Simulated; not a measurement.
# NbSi2As4 under arsenene, AB: dipole of the cell against applied field, fitted and tested on a withheld row

System: NbSi2As4 under arsenene, AB, 6 As, 2 Si and 1 Nb in the cell. Cell as run: a = 3.611, b = 3.611, c = 33.031 Å, angles 90.0, 90.0, 120.0°, 9 atoms. From the study “Stack of NbSi2As4 under arsenene, shifted by a third of the diagonal in a perpendicular field”.

Method: plane-wave DFT, PBE-D3(BJ), built-in PAW; response to a field along the normal, atoms held. The program's warnings: xc potential rough in thin density. There is no gap over 0.03 eV, with or without the field. The first relaxation ran with spin and lost its moment, and the later runs have none; other magnetic states were not tried. Spin-orbit coupling is left out. The outer anions sit over the metal atoms, one of several polytypes of such layers and not the lowest for every compound.

Computed values, one withheld:

| applied field (V/Å) | dipole of the cell (e·Å) |
| --- | --- |
| -0.05 | -0.0364 |
| 0 | 0.0157 |
| 0.05 | 0.0680 |
| 0.1 | 0.1203 |
| 0.2 | ? |
| 0.3 | 0.3307 |

**Question.** Fit the rows given and predict the dipole of the cell at applied field = 0.2 V/Å.

**Law.** In a weak field the induced dipole is proportional to the field, so the points should lie on a straight line whose intercept is the permanent dipole. In symbols, p = c0 + c1 F, with dipole of the cell in e·Å.

**Fit.** Least squares on 5 rows: the means are 0.08 for F and 0.09966 for the value; the sums about the means are Sxx = 0.073 and Sxy = 0.076596. So c1 = Sxy/Sxx = 1.04926 and c0 = 0.09966 − c1 × 0.08 = 0.015719.

| applied field (V/Å) | computed | fit | computed − fit |
| --- | --- | --- | --- |
| -0.05 | -0.0364 | -0.03674 | 0.00034 |
| 0 | 0.0157 | 0.01572 | -0.00002 |
| 0.05 | 0.0680 | 0.06818 | -0.00018 |
| 0.1 | 0.1203 | 0.12065 | -0.00035 |
| 0.3 | 0.3307 | 0.33050 | 0.00020 |

The slope, 1.05 e Å²/V, is the response of the cell; times 14.40 eV Å it is a polarisability volume α of 15.1 Å³. Over the cell's area of 11.29 Å², 4πα/A = 16.8 Å, which in a slab model is d (1 − 1/ε).

**Prediction.** At applied field = 0.2 V/Å the law predicts 0.22557 e·Å. The computed value is 0.2253 e·Å, 0.00027 below the prediction (0.1 % of it). The row lies between fitted rows, so this is an interpolation. The miss is about equal to the rms residual of the fit, 0.00025.

Wall times in the study that this comes from, which may hold more runs than are used here (PBE-D3(BJ), NbSi2As6, 9 atoms, k-mesh 18×18×1, cutoff 420 eV), all on 4 threads of AMD EPYC 7R13 (Zen 3), shared host:

| run | runs | wall time |
| --- | --- | --- |
| SCF, bands and DOS | 2 | 55 to 61 s each |
| SCF and bands | 4 | 37 to 39 s each |

[Hosts, paths, dates, database ids (printed as entryN), source tags and the programs' standing remarks are cut or masked in the printed files.]

[Maps of the electrostatic potential energy from the program leave out the sawtooth potential of an applied field or a dipole correction, so their vacuum need not be flat; planar profiles and work functions include it.]
